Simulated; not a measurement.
## Lattice dynamics of RbH (model cell, started as NiAs type)

How does RbH (model cell, started as NiAs type) vibrate, and is this structure a minimum?

Method: DFT PBEsol, scalar-relativistic, plane waves, PAW.

Report form: the programs' logs are mostly left out.

The structure was built from a prototype and need not be the compound's stable phase.

## (1) Starting point

The structure is hexagonal, space group P6_3/mmc (No. 194). The conventional cell has a = 4.006 Å, b = 4.006 Å, c = 6.409 Å, α = 90.00°, β = 90.00°, γ = 120.00°. Nearest to Rb lie 6 H at 2.81 Å. Nearest to H lie 6 Rb at 2.81 Å. Farther neighbours are not listed.

## (2) Bringing the structure to rest

The cell and atoms are relaxed, since residual forces and stress would shift the frequencies.

Input file input.yaml:

```yaml
crystal:
  lattice:
    - [4.00562, 0.0, 0.0]
    - [-2.00281, 3.46897, 0.0]
    - [0.0, 0.0, 6.40899]
  atoms:
    - { symbol: Rb, position: [0.0, 0.0, 0.0] }
    - { symbol: Rb, position: [0.0, 0.0, 0.5] }
    - { symbol: H, position: [0.333333, 0.666667, 0.25] }
    - { symbol: H, position: [0.666667, 0.333333, 0.75] }
kpoints:
  mp_grid: { grid: [6, 6, 4] }
hamiltonian:
  xc: pbesol
scf:
  occupations: { method: gaussian, width: 0.02 }
output:
  forces: true
  stress: true
  eigenvalues: true
  write_density: true
  write_potential: true
  elf: true
  volumetric_format: npy
relax:
  adjacent_minimum: "off"
  f_tol: 0.005
  max_steps: 80
  cell: { stress_tol: 0.05 }
```

On the command line:

```sh
dft run input.yaml --threads 4 --pin off --max-ram 7168MiB --backend cpu --events-out ev --progress --plain --runs-dir out
```

Elapsed: 1.9 s, on 4 threads of AMD EPYC 9R45, shared host; peak memory 0.44 GiB.

The steps of the relaxation:

```tsv
step	energy less that of the first step (eV)	largest force component (eV/Å)	pressure (GPa)	volume (Å³)
1	0.0000	0.0000	3.00	89.06
2	-0.1362	0.0000	1.45	95.19
3	-0.1958	0.0000	0.45	100.60
4	-0.2042	0.0000	0.07	103.10
5	-0.2042	0.0000	-0.01	103.72
6*	-0.2100	0.0000	0.02	103.72
7	-0.2100	0.0000	0.00	103.90
8*	-0.2100	0.0000	0.00	103.90
```

Relaxation steps marked * repeat the geometry before them on a plane-wave basis chosen anew for their cell, so energy and pressure can jump there.

The run keeps the 24 symmetry operations that it works with, so distortions that break them were not tested.

```tsv
cell as run	before	after	change
a (Å)	4.006	4.072	+1.7 %
b (Å)	4.006	4.072	+1.7 %
c (Å)	6.409	7.236	+12.9 %
volume (Å³/atom)	22.26	25.98	+16.7 %
```

Numbers from this step:

```
pressure           : -9.83e-4 GPa
gap on the k-mesh  : 2.734 eV
volume per atom    : 25.98 Å³
direct gap on mesh : 2.734 eV
```

ELF in the ac plane at fractional y = 0.000, with atoms of Rb within 0.2 Å of it. It is the smooth field of the valence electrons, not physical close to the nuclei.

Ten even steps from '0' (0.01) to '9' (0.94), each cell a mean:
```
25985100027984
78983000015898
99751011002689
76410145200256
11001389620001
00002699840000
00001489730000
54200157410135
88630012101478
89872000004898
47985100017986
04896100027972
25985100027984
88983000015898
99851011002689
76310145200156
21001389620011
00002699840000
00001489730000
54200157410134
88630012101478
89872000004799
46985100027986
04896100027972
```
Columns run along a (4.1 Å), rows up along c (7.2 Å). Atoms in or near the plane, at fractional coordinates: Rb at (0.00, 0.00), Rb at (0.00, 0.50).

Electrostatic potential energy in the ac plane at fractional y = 0.000, with atoms of Rb within 0.2 Å of it. With pseudopotentials it is smooth inside the atoms' cores, unlike the true potential.

Ten even steps from '_' (-118 eV) to '@' (8 eV), each cell a mean:
```
__..++%%@@@@@@@@@@@@@@%%--__
--==##%%@@@@@@@@@@@@@@%%**==
##%%@@@@@@@@@@@@@@@@@@@@%%%%
@@@@@@@@@@@@@@@@@@@@@@@@@@@@
@@@@@@@@@@@@@@@@@@@@@@@@@@@@
@@@@@@@@@@@@@@@@@@@@@@@@@@@@
@@@@@@@@@@@@@@@@@@@@@@@@@@@@
@@@@@@@@@@@@@@@@@@@@@@@@@@@@
%%%%@@@@@@@@@@@@@@@@@@@@@@%%
++**%%@@@@@@@@@@@@@@@@%%##++
__::**%%@@@@@@@@@@@@@@%%==..
____++%%@@@@@@@@@@@@@@##::__
____++%%@@@@@@@@@@@@@@%%--__
--++##@@@@@@@@@@@@@@@@%%**==
##%%%%@@@@@@@@@@@@@@@@@@%%%%
@@@@@@@@@@@@@@@@@@@@@@@@@@@@
@@@@@@@@@@@@@@@@@@@@@@@@@@@@
@@@@@@@@@@@@@@@@@@@@@@@@@@@@
@@@@@@@@@@@@@@@@@@@@@@@@@@@@
@@@@@@@@@@@@@@@@@@@@@@@@@@@@
%%%%@@@@@@@@@@@@@@@@@@@@@@%%
++**%%@@@@@@@@@@@@@@@@@@##**
__::**%%@@@@@@@@@@@@@@%%==..
____++%%@@@@@@@@@@@@@@##::__
```
Columns run along a (4.1 Å; values clipped at the 3rd and 97th percentile), rows up along c (7.2 Å). Atoms in or near the plane, at fractional coordinates: Rb at (0.00, 0.00), Rb at (0.00, 0.50).

Valence density in the ac plane at fractional y = 0.000, with atoms of Rb within 0.2 Å of it. It is the smooth field of the valence electrons, not physical close to the nuclei.

Ten even steps from '_' (0.0 e/Å³) to '@' (2.0 e/Å³), each cell a mean:
```
%%@@##--____________..==@@@@
@@%%++::____________..--**@@
++==::________________..::==
....______________________..
____________________________
____________________________
____________________________
____________________________
--::..__________________::--
%%##==..______________::++##
@@@@##--____________..==%%@@
++@@%%==..__________..++@@%%
##@@%%--____________..==@@@@
@@%%++::____________..::**@@
++==::..______________..--==
....______________________..
____________________________
____________________________
____________________________
____________________________
----..__________________::--
%%##--..______________::++##
@@@@##--____________..==%%@@
++@@%%==..__________..++@@%%
```
Columns run along a (4.1 Å), rows up along c (7.2 Å). Atoms in or near the plane, at fractional coordinates: Rb at (0.00, 0.00), Rb at (0.00, 0.50).

In this step the volume went from 22.26 to 25.98 Å³/atom.

## (3) Relaxation

The relaxation is repeated from its end on the same settings, as a check that it has come to rest.

input.yaml, the sections that differ from step 2:

```yaml
crystal:
  lattice:
    - [4.071905988, 0.0, 0.0]
    - [-2.035952994, 3.5263740275, 0.0]
    - [0.0, 0.0, 7.2361707395]
  atoms:
    - { symbol: Rb, position: [0.0, 0.0, 0.0] }
    - { symbol: Rb, position: [0.0, 0.0, 0.5] }
    - { symbol: H, position: [0.3333333333, 0.6666666667, 0.25] }
    - { symbol: H, position: [0.6666666667, 0.3333333333, 0.75] }
output:
  forces: true
  stress: true
  eigenvalues: true
# kpoints, hamiltonian, scf, relax: as in step 2
```

It took 0.62 s on 4 threads; peak memory 0.43 GiB; 1.9 s of CPU time.

Little changed from the start: no atom moved by 0.005 Å and no cell edge by 0.1 %.

This step gave:

```yaml
pressure: -9.80e-4 GPa
```

In this step the volume went from 25.98 to 25.98 Å³/atom.

## (4) Tight relaxation

Phonons need a cell at rest on their own settings, so the relaxation is repeated with tight tolerances on forces and stress, using the mesh and the filling of the phonon run that follows.

input.yaml, the sections that differ from step 3:

```yaml
scf:
  occupations: { method: fixed }
output:
  forces: true
  stress: true
  eigenvalues: true
  write_density: true
  write_potential: true
  elf: true
  volumetric_format: npy
relax:
  adjacent_minimum: "off"
  f_tol: 0.001
  max_steps: 60
  cell: { stress_tol: 0.01 }
# crystal, kpoints, hamiltonian: as in step 3
```

Elapsed: 0.64 s, on 4 threads; peak memory 0.43 GiB; 1.9 s of CPU time.

Little changed from the start: no atom moved by 0.005 Å and no cell edge by 0.1 %.

Valence density in the ac plane at fractional y = 0.000, with atoms of Rb within 0.2 Å of it. It is the smooth field of the valence electrons, not physical close to the nuclei.

Ten even steps from '0' (0.0 e/Å³) to '9' (2.0 e/Å³), each cell a mean:
```
89730000001499
98520000001369
54200000000124
11000000000001
00000000000000
00000000000000
00000000000000
00000000000000
32100000000023
87410000000257
99730000001489
59841000001598
79830000001499
98520000001269
54210000000134
11000000000001
00000000000000
00000000000000
00000000000000
00000000000000
33100000000023
87310000000257
99730000001489
59841000001598
```
Columns run along a (4.1 Å), rows up along c (7.2 Å). Atoms in or near the plane, at fractional coordinates: Rb at (0.00, 0.00), Rb at (0.00, 0.50).

ELF in the ac plane at fractional y = 0.000, with atoms of Rb within 0.2 Å of it. It is the smooth field of the valence electrons, not physical close to the nuclei.

Ten even steps from '_' (0.01) to '@' (0.94), each cell a mean:
```
::++@@%%++..______::##@@%%==
##%%@@%%--________..++%%@@%%
@@@@##++..__....____::**%%@@
##**==..__..==++::____::++**
....____..--%%@@**::______..
________::**@@@@%%==________
________..==%%@@##--________
++==::____..++##==..__..--++
%%%%**--____..::..__..==##%%
%%@@%%##::__________==%%@@%%
==##@@%%++..______..##@@%%**
__==%%@@**..______::##@@##::
::++@@%%++..______::##@@%%==
%%%%@@%%--________..++%%@@%%
@@@@%%++..__....____::**%%@@
##**--..__..==++::____..++**
::..____..--%%@@**::____....
________::**@@@@%%==________
________..==%%@@##--________
++==::____..++##==..__..--==
%%%%**--____..::..__..==##%%
%%@@%%##::__________==##@@@@
==**@@%%++..______::##@@%%**
__==%%@@**..______::##@@##::
```
Columns run along a (4.1 Å), rows up along c (7.2 Å). Atoms in or near the plane, at fractional coordinates: Rb at (0.00, 0.00), Rb at (0.00, 0.50).

Electrostatic potential energy in the ac plane at fractional y = 0.000, with atoms of Rb within 0.2 Å of it. With pseudopotentials it is smooth inside the atoms' cores, unlike the true potential.

Values in eV, 24 rows by 14 columns, each cell a mean:
```
-116 -102  -43  -12    0    3    5    5    5    3   -3  -17  -68 -108
 -77  -57  -21   -5    2    4    5    6    5    4    0   -8  -34  -64
 -19  -13   -4    0    4    5    6    6    6    5    3   -1   -8  -15
  -3   -1    1    3    5    6    7    7    7    6    5    3    0   -2
   3    3    4    5    6    7    7    7    7    7    6    5    4    3
   4    4    5    6    7    7    8    8    8    7    6    5    4    4
   3    4    4    5    6    7    7    8    7    7    6    5    4    3
   0    1    3    4    6    7    7    7    7    6    5    4    2    0
 -10   -7   -2    2    4    6    6    7    6    5    4    1   -4   -8
 -53  -39  -14   -3    3    5    6    6    5    4    1   -5  -23  -44
-107  -88  -35   -9    1    4    5    5    5    3   -2  -13  -56  -96
-118 -116  -53  -15    0    3    5    5    4    3   -4  -21  -82 -117
-117 -105  -45  -12    0    3    5    5    5    3   -3  -17  -71 -111
 -72  -53  -19   -5    2    4    6    6    5    4    0   -7  -32  -60
 -21  -15   -5    0    4    5    6    6    6    5    3   -1   -9  -18
  -2   -1    2    4    5    6    7    7    7    6    5    3    0   -1
   2    3    4    5    6    7    7    7    7    7    6    5    3    3
   4    4    5    6    7    7    8    8    7    7    6    5    4    4
   3    3    4    5    6    7    7    8    7    7    6    5    4    3
   0    1    3    4    6    7    7    7    7    6    5    4    2    1
 -12   -8   -2    1    4    6    6    7    6    5    3    1   -5   -9
 -49  -36  -13   -3    3    5    6    6    5    4    1   -5  -21  -40
-112  -91  -37  -10    1    4    5    5    5    3   -2  -14  -59  -99
-118 -115  -53  -14    0    3    5    5    4    3   -4  -21  -82 -116
```
Columns run along a (4.1 Å; values clipped at the 3rd and 97th percentile), rows up along c (7.2 Å). Atoms in or near the plane, at fractional coordinates: Rb at (0.00, 0.00), Rb at (0.00, 0.50).

The forces vanish by symmetry and the pressure is -0.001 GPa, within the tolerances set. The cell now holds 25.98 Å³/atom.

## (5) Linear response at the zone centre

The zone centre comes first: it holds the modes that light can see, as far as symmetry allows. The response to a homogeneous field gives the Born charges and the dielectric tensor, and its change with displacement the Raman tensors.

input.yaml, the sections that differ from step 4:

```yaml
output:
  eigenvalues: true
phonons:
  method: dfpt
  dielectric: true
  rigid_motions: translations
  raman: true
# crystal, kpoints, hamiltonian, scf: as in step 4
# relax: removed
```

Wall time 41 s (4 threads); peak memory 1.1 GiB; 2.6 min of CPU time.

This step gave:

```yaml
sum_rule_residual_before_enforcement: 2.60e-4 eV/Å²
miss_of_the_charge_sum_rule: 6.37e-4 e
estimated_error_of_the_dielectric_tensor: 0.006276
estimated_error_of_the_born_charges: 0.009823 e
point_group: 6/mmm
highest_optical_mode_at_the_zone_centre_no_lo_to_term: 737.9 cm⁻¹
lowest_optical_zone_centre_mode: 36.14 cm⁻¹
mean_high_frequency_dielectric_constant: 2.960
largest_born_charge_third_of_the_trace: 1.031 e
mean_static_dielectric_constant: 8.555
top_of_the_zone_centre_spectrum_with_the_field: 740.8 cm⁻¹
```

Without the LO-TO term. Patterns of degenerate modes are one choice out of their space. Modes at Γ, with each element's share of the kinetic energy:

```tsv
mode	frequency (cm⁻¹)	symmetry	Rb %	H %
1	0.0	acoustic	99	1
2	0.0	acoustic	99	1
3	0.0	acoustic	99	1
4	36.1	E2u	100	0
5	36.1	E2u	100	0
6	107.0	B2u	100	0
7	412.8	E1u	1	99
8	412.8	E1u	1	99
9	451.7	A2u	1	99
10	472.9	E2g	0	100
11	472.9	E2g	0	100
12	737.9	B1g	0	100
```

Displacements in mode 4 (36.1 cm⁻¹), the largest set to 1:
```
Rb1  0.06 -1.00  0.00
Rb2 -0.06  1.00  0.00
H3   0.00  0.00  0.00
H4   0.00  0.00  0.00
```

Displacements in mode 9 (451.7 cm⁻¹), the largest set to 1:
```
Rb1  0.00  0.00 -0.01
Rb2  0.00  0.00 -0.01
H3   0.00  0.00  1.00
H4   0.00  0.00  1.00
```

Optical modes at the zone centre, without and with the macroscopic field of the longitudinal modes; each column is sorted by frequency, so a row need not hold one and the same mode. Modes with and without the field, by row:

```tsv
rank among optical modes	no field (cm⁻¹)	q along (1, 0, 0) (cm⁻¹)	q along (0, 0, 1) (cm⁻¹)
1	36.1	36.1	36.1
2	36.1	36.1	36.1
3	107	107	107
4	412.8	412.8	412.8
5	412.8	451.7	412.8
6	451.7	472.9	472.9
7	472.9	472.9	472.9
8	472.9	713.9	737.9
9	737.9	737.9	740.8
```

Born charge (rows field, columns displacement) (e), principal values of the symmetric part by kind of site:

```tsv
atom	atoms with these values	low	middle	high	mean
Rb1	2	1.03	1.03	1.04	1.03
H3	2	-1.04	-1.03	-1.03	-1.03
```

In full for Rb1:

```
1.03 0.00 0.00
0.00 1.03 0.00
0.00 0.00 1.04
```

High-frequency dielectric tensor:

```
2.95 0.00 0.00
0.00 2.95 0.00
0.00 0.00 2.98
```

Static dielectric tensor (ions relaxed, fixed cell):

```
8.82 0.00 0.00
0.00 8.82 0.00
0.00 0.00 8.02
```

Transverse modes. Lines of the infrared spectrum (strongest = 100):

```tsv
position (cm⁻¹)	label	relative intensity
36	E2u	0.0
107	B2u	0.0
413	E1u	100
452	A2u	51
473	E2g	0.0
738	B1g	0.0
```

Activity x (w_L - w)^4 (n + 1)/w, 532 nm, 300 K; modes without the macroscopic field alone. Raman lines, with heights relative to the strongest:

```tsv
position (cm⁻¹)	label	relative intensity
36	E2u	0.0
107	B2u	0.0
413	E1u	0.0
452	A2u	0.0
473	E2g	100
738	B1g	0.0
```

Before it was imposed, the acoustic sum rule was missed by 2.6e-4 eV/Å² and the charge sum rule by 6.4e-4 e. Small misses are needed for a sound result but don't prove that mesh and cutoff are converged. The lowest optical mode is real, 36.1 cm⁻¹.

## (6) The dispersion

The mesh has a single point along some directions, so zone-edge points there are not solved. Linear response on a 2×2×1 q mesh gives force constants as far as a supercell of that size would, and the tensors from the zone-centre run are typed in so that the long-range dipole term is interpolated apart.

input.yaml, the sections that differ from step 5:

```yaml
phonons:
  method: dfpt
  qmesh: [2, 2, 1]
  temperatures: { t_max: 1000, t_step: 50 }
  qpath:
    path:
      - [[0.0, 0.0, 0.0], [0.5, 0.0, 0.0], [0.33333333, 0.33333333, 0.0], [0.0, 0.0, 0.0], [0.0, 0.0, 0.5], [0.5, 0.0, 0.5], [0.33333333, 0.33333333, 0.5], [0.0, 0.0, 0.5]]
      - [[0.5, 0.0, 0.5], [0.5, 0.0, 0.0]]
      - [[0.33333333, 0.33333333, 0.5], [0.33333333, 0.33333333, 0.0]]
    npoints: 10
  non_analytic_term:
    high_frequency_dielectric_tensor: [[2.9489, 0.0, 0.0], [0.0, 2.9489, 0.0], [0.0, 0.0, 2.9831]]
    born_effective_charges:
      - { species: Rb, tensor: [[1.0258, 0.0, 0.0], [0.0, 1.0258, 0.0], [0.0, 0.0, 1.04]] }
      - { species: Rb, tensor: [[1.0258, 0.0, 0.0], [0.0, 1.0258, 0.0], [0.0, 0.0, 1.04]] }
      - { species: H, tensor: [[-1.0258, 0.0, 0.0], [0.0, -1.0258, 0.0], [0.0, 0.0, -1.04]] }
      - { species: H, tensor: [[-1.0258, 0.0, 0.0], [0.0, -1.0258, 0.0], [0.0, 0.0, -1.04]] }
    source: "zone-centre run at this cell"
# crystal, kpoints, hamiltonian, scf, output: as in step 5
```

Elapsed: 6 s, on 4 threads; peak memory 0.66 GiB; 22 s of CPU time.

This step gave:

- sum-rule residual before enforcement: 4.67e-5 eV/Å²
- lowest mode on the q mesh (acoustic modes at Γ apart): 36.14 cm⁻¹
- highest frequency at a solved wavevector (no LO-TO term at Γ): 737.9 cm⁻¹

Frequencies (cm⁻¹) solved at each irreducible wavevector; negative means imaginary. Frequencies by wavevector, by row:

```tsv
q in reciprocal lattice units	star	mode 1	mode 2	mode 3	mode 4	mode 10	mode 11	mode 12
0 0 0	1	0	0	0	36.1	472.9	472.9	737.9
0 -0.5 0	3	40.1	44.2	46.8	76.4	539.7	565.3	700.2
```

Symmetry leaves 2 wavevectors to solve. The lowest mode among them, the acoustic zeros apart, lies at Γ and is real, 36.1 cm⁻¹.

## (7) Another isotope

An isotope changes the mass and not the force constants, so no new electronic calculation is needed; the shifts show which modes move this element.

The same force constants with the mass of H changed from 1.008 to 2.014 u (phonopy, no LO-TO term). Both lists are sorted by frequency; levels can cross, so a row need not hold one and the same mode. Modes under 3 cm⁻¹ are left out. Isotope shifts, by row:

```tsv
q	rank	natural mass (cm⁻¹)	changed mass (cm⁻¹)
0 0 0	4	36.14	36.14
0 0 0	5	36.14	36.14
0 0 0	6	107	107
0 0 0	7	412.8	293.7
0 0 0	8	412.8	293.7
0 0 0	9	451.7	321.4
0 0 0	10	472.9	334.5
0 0 0	11	472.9	334.5
0 0 0	12	737.9	522
0 -0.5 0	1	40.06	40.04
0 -0.5 0	2	44.21	44.09
0 -0.5 0	3	46.79	46.79
0 -0.5 0	4	76.44	76.41
0 -0.5 0	5	88.13	88.05
0 -0.5 0	6	93.32	93.32
0 -0.5 0	7	460.5	326.7
0 -0.5 0	8	488.9	345.9
0 -0.5 0	9	509.4	360.8
0 -0.5 0	10	539.7	381.8
0 -0.5 0	11	565.3	400.3
0 -0.5 0	12	700.2	495.3
```

A mode of this element alone would shift by -29.26 %. The highest zone-centre frequency without the field goes from 737.9 to 522.0 cm⁻¹ (-29.3 %). The product of the frequency ratios over all optical modes at Γ is 0.128; the product rule, (m/m′)^(3k/2) (M′/M)^(3/2) with k = 2 such atoms and M the mass of the cell, gives 0.128.

## (8) What came out

```yaml
space_group_after_relaxation_within_0p01_a: P6_3/mmc
volume_per_atom: 26.0 Å³
gap_on_the_k_mesh: 2.73 eV
highest_optical_mode_at_the_zone_centre_no_lo_to_term: 738 cm⁻¹
top_of_the_zone_centre_spectrum_with_the_field: 741 cm⁻¹
lowest_optical_zone_centre_mode: 36.1 cm⁻¹
mean_high_frequency_dielectric_constant: 2.96
mean_static_dielectric_constant: 8.55
largest_born_charge_third_of_the_trace: 1.03 e
lowest_mode_on_the_q_mesh_acoustic_modes_at_gamma_apart: 36.1 cm⁻¹
imaginary_modes_on_the_2x2x1_q_mesh: none
```

The structure is a minimum as far as tested: no mode is imaginary at the 2 irreducible wavevectors of the 2×2×1 mesh, and the softest away from the acoustic zeros lies at 36 cm⁻¹. Without the field, the optical modes at Γ span 36 to 738 cm⁻¹. The highest mode in this list at Γ, 737.9 cm⁻¹, is mostly motion of H (100 % of the kinetic energy). With the macroscopic field of the longitudinal modes the top of the zone-centre spectrum lies at 741 cm⁻¹, against 738 cm⁻¹ without it. Lattice motion raises the mean dielectric constant from 2.960 to 8.555. The strongest infrared line is at 413 cm⁻¹. Averaged over orientations, the strongest Raman line at 532 nm and 300 K is at 473 cm⁻¹. The q mesh is too sparse to interpolate, so only the solved wavevectors are given. The program warns that the interpolation holds no quadrupole term, so branches close to Γ can be off in this crystal. The starting cell was built on a prototype and not taken from a measurement, so the phase need not exist. These are harmonic frequencies at zero temperature: anharmonic shifts, linewidths and thermal expansion are left out.

[Logs are printed without paths, hosts, clocks, repeated set-up lines and the standing remarks that a program may print on its own settings, such as how far it seeks lower states.]

[Hosts, paths, dates, database ids (printed as entryN), source tags and the programs' standing remarks are cut or masked in the printed files.]
